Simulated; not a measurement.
# Simulated STM of Pt(111)-c(4x2)-In surface alloy, part 3 of 3

What would an STM show on Pt(111)-c(4x2)-In surface alloy at several biases?

Plane-wave DFT, PBEsol, built-in PAW (the session's first sound run).

So far, work function, upper face (eV): step 2 (relaxing the slab) 5.12; step 3 (band densities for the images) 5.13.

## Step 5: Varying the input

Level of this step: plane-wave DFT, PBEsol, built-in PAW; Tersoff-Hamann images.

Another changed input: it repeats the earlier run that gave the images with efield.dipole_correction from true to false and efield.amplitude to 0.05; its output block differs too.

Contents of input.yaml:

```yaml
crystal:
  lattice:
    - [5.5437171645, 0.0, 0.0]
    - [0.0, 4.8009998959, 0.0]
    - [0.0, 0.0, 24.1856391657]
  atoms:
    - { symbol: Pt, position: [0.0, 0.0, 0.3514482268] }
    - { symbol: Pt, position: [0.25, 0.5, 0.3514482268] }
    - { symbol: Pt, position: [0.5, 0.0, 0.3514482268] }
    - { symbol: Pt, position: [0.75, 0.5, 0.3514482268] }
    - { symbol: Pt, position: [0.0, 0.66666667, 0.4450249581] }
    - { symbol: Pt, position: [0.25, 0.16666667, 0.4450249581] }
    - { symbol: Pt, position: [0.5, 0.66666667, 0.4450249581] }
    - { symbol: Pt, position: [0.75, 0.16666667, 0.4450249581] }
    - { symbol: Pt, position: [-0.0031641022, 0.3324831466, 0.5386823686] }
    - { symbol: Pt, position: [0.25, 0.832016021, 0.5373388548] }
    - { symbol: Pt, position: [0.5031641022, 0.3324831466, 0.5386823686] }
    - { symbol: Pt, position: [0.75, 0.8267611947, 0.5395587841] }
    - { symbol: Pt, position: [0.005723055, -0.0027473626, 0.6309788952] }
    - { symbol: Pt, position: [0.25, 0.500491758, 0.6312679143] }
    - { symbol: Pt, position: [0.494276945, -0.0027473626, 0.6309788952] }
    - { symbol: In, position: [0.75, 0.4967564478, 0.6462285793] }
kpoints:
  mp_grid: { grid: [12, 12, 1] }
hamiltonian:
  xc: pbesol
scf:
  occupations: { method: fermi_dirac, width: 0.05 }
  convergence: { dr2_threshold: 1.0e-09 }
  n_extra_bands: 31
efield:
  axis: 3
  dipole_correction: false
  ramp_position: 0.97
  ramp_width: 0.06
  amplitude: 0.05
output:
  band_densities: [{ e_range: [-0.4, 0] }, { e_range: [0, 0.4] }]
  write_potential: true
  write_density: true
  volumetric_format: npy
```

Launch:

```
dft run input.yaml --threads 4 --pin off --max-ram 6144MiB --backend cpu --events-out ev --progress --plain --runs-dir out
```

Numbers of over 12 decimals in the logs are rounded to 6 here.

The program printed:

```text
[...]
Crystal: 16 atoms, lattice volume = 643.710 Å³
Basis set: ecut = 420 eV, 12563 PW (Γ)
Bands: 173, of which v1, the nominal top of the filled ones, is band 142 counted from 1 (141 counted from 0)
Symmetry: 2 space group operations
[...]
k-points: 49 of 144 (time reversal used)
[...]
SCF iter   1: F=—  HF=-191279.349374 eV  |F-HF|=—  |Δ(HF+E_count)|=         —  Δρ=2.03e-2  dr2=4.57e1  ethr=1.77e-3  p=0.069 e·Å  V_vac-E_F(+/−)=5.62/4.55 eV  ⟨swp⟩=7.9  Hψ=36890  notcnv=0  defer=471
[...]
SCF iter  14: F=-191278.746916 eV  HF=-191278.746916 eV  |F-HF|=1.75e-10  |Δ(HF+E_count)|=   3.35e-9  Δρ=1.22e-7  dr2=2.49e-10  ethr=1.00e-12  p=0.296 e·Å  V_vac-E_F(+/−)=5.91/4.98 eV  ⟨swp⟩=3.8  Hψ=17578  notcnv=0
SCF 1 converged in 14 iterations: F = -191278.746916 eV  dr2 = 2.49e-10
[...]
SCF converged after 14 iterations
Free energy (F): -191278.746916 eV
[...]
Internal energy: -191278.543723 eV  (E = F + TS)
E sigma→0 (E₀):  -191278.645320 eV
Entropy (-TS):   -0.203193 eV (-12.700 meV/atom)
Fermi energy:    5.161019 eV
Dipole field:    D = 0.083282 V/Å  (p = 0.296266 e·Å, saw-weighted)
Work function:   not extracted (applied field tilts the vacuum); planar V_es + V_field profile in the machine report
[...]
--- Band table (eV; the first three rows and the last of 49) ---
  k-point 0: bands = [... 138 lower, 5.2316, 5.3019, 5.3649, 5.4369, 5.4708, 5.5157, 5.7162, 5.7596, ... 27 higher]
  k-point 1: bands = [... 138 lower, 5.2220, 5.2307, 5.3679, 5.4178, 5.4372, 5.5085, 5.6829, 5.8605, ... 27 higher]
  k-point 2: bands = [... 138 lower, 5.1037, 5.1598, 5.2057, 5.2806, 5.4260, 5.4690, 5.5092, 5.6700, ... 27 higher]
  k-point 48: bands = [... 138 lower, 4.9463, 4.9790, 5.0551, 5.0853, 5.1612, 5.1616, 5.2185, 5.2467, ... 27 higher]
--- Band densities, each state counted as filled ---
  window                                       electrons  max residual (eV)  cut levels
  e_range: [-0.4, 0]                           11.638889             2.9e-6           0
  e_range: [0, 0.4]                             7.708333             1.1e-4           0
```

Elapsed: 8.7 min, on 4 threads of Arm Neoverse N1, shared host; peak memory 6 GiB; 34 min of CPU time.

| quantity | this run | earlier run | difference |
| --- | --- | --- | --- |
| dipole along the normal (e·Å) | 0.2963 | 0.1001 | 0.20 |
| decay constant at -0.4 V (Å⁻¹) | 1.297 | 1.252 | 0.045 |
| corrugation at -0.4 V, setpoint from 2.5 Å (Å) | 0.2983 | 0.3037 | -0.0054 |
| decay constant at +0.4 V (Å⁻¹) | 1.256 | 1.209 | 0.047 |
| corrugation at +0.4 V, setpoint from 2.5 Å (Å) | 0.3634 | 0.3715 | -0.0081 |

The applied field differs between the two, so the dipoles differ in any case.

With the dipole correction off, the periodic images add a field of their own to the typed one.

Besides the dipole, what moves beyond 0.01 in its unit (for the dipole 0.5 % and 5e-5 e·Å, for corrugations under 0.1 Å a tenth of their size): decay constant at +0.4 V (+0.0469 Å⁻¹) and decay constant at -0.4 V (+0.0451 Å⁻¹).

These numbers are not those of the isolated slab.

## Step 6: Results

```yaml
work_function: 5.13 eV
filled_states_sample_bias_minus_0p05_v_setpoint_the_mean_density_at_2p5_a: corrugation 0.38 Å, highest over In
filled_states_sample_bias_minus_0p05_v_setpoint_the_mean_density_at_4_a: corrugation 0.18 Å, highest over In
filled_states_sample_bias_minus_0p4_v_setpoint_the_mean_density_at_2p5_a: corrugation 0.30 Å, highest over Pt
filled_states_sample_bias_minus_0p4_v_setpoint_the_mean_density_at_4_a: corrugation 0.14 Å, highest over In
filled_states_sample_bias_minus_1p2_v_setpoint_the_mean_density_at_2p5_a: corrugation 0.20 Å, highest over Pt
filled_states_sample_bias_minus_1p2_v_setpoint_the_mean_density_at_4_a: corrugation 0.078 Å, highest over Pt
empty_states_sample_bias_plus_0p05_v_setpoint_the_mean_density_at_2p5_a: corrugation 0.55 Å, highest over In
empty_states_sample_bias_plus_0p05_v_setpoint_the_mean_density_at_4_a: corrugation 0.30 Å, highest over In
empty_states_sample_bias_plus_0p4_v_setpoint_the_mean_density_at_2p5_a: corrugation 0.37 Å, highest over In
empty_states_sample_bias_plus_0p4_v_setpoint_the_mean_density_at_4_a: corrugation 0.15 Å, highest over In
empty_states_sample_bias_plus_1p2_v_setpoint_the_mean_density_at_2p5_a: corrugation 0.42 Å, highest over In
empty_states_sample_bias_plus_1p2_v_setpoint_the_mean_density_at_4_a: corrugation 0.18 Å, highest over In
```

**Reading.** The bright spots lie over In or, by bias and height, over Pt in the filled states and over In in the empty states, with corrugations from 0.078 to 0.55 Å. Between 3 and 5 Å the density falls as exp(−2κz) with κ from 1.15 to 1.28 Å⁻¹, so the current drops by a factor of 10 to 13 per ångström. Windows of 0.1 eV or less hold few states of the mesh, so their images are sensitive to sampling. The Tersoff-Hamann model takes an s-wave tip and leaves out forces between tip and sample. Images nearer than 3 Å are at the edge of what it can describe. The in-plane cell was held at the value typed in, not relaxed. Spin-orbit coupling is left out, which matters for the bands of elements this heavy.

[Logs are printed without paths, hosts, clocks, repeated set-up lines and the standing remarks that a program may print on its own settings, such as how far it seeks lower states.]

[Hosts, paths, dates, database ids (printed as entryN), source tags and the programs' standing remarks are cut or masked in the printed files.]
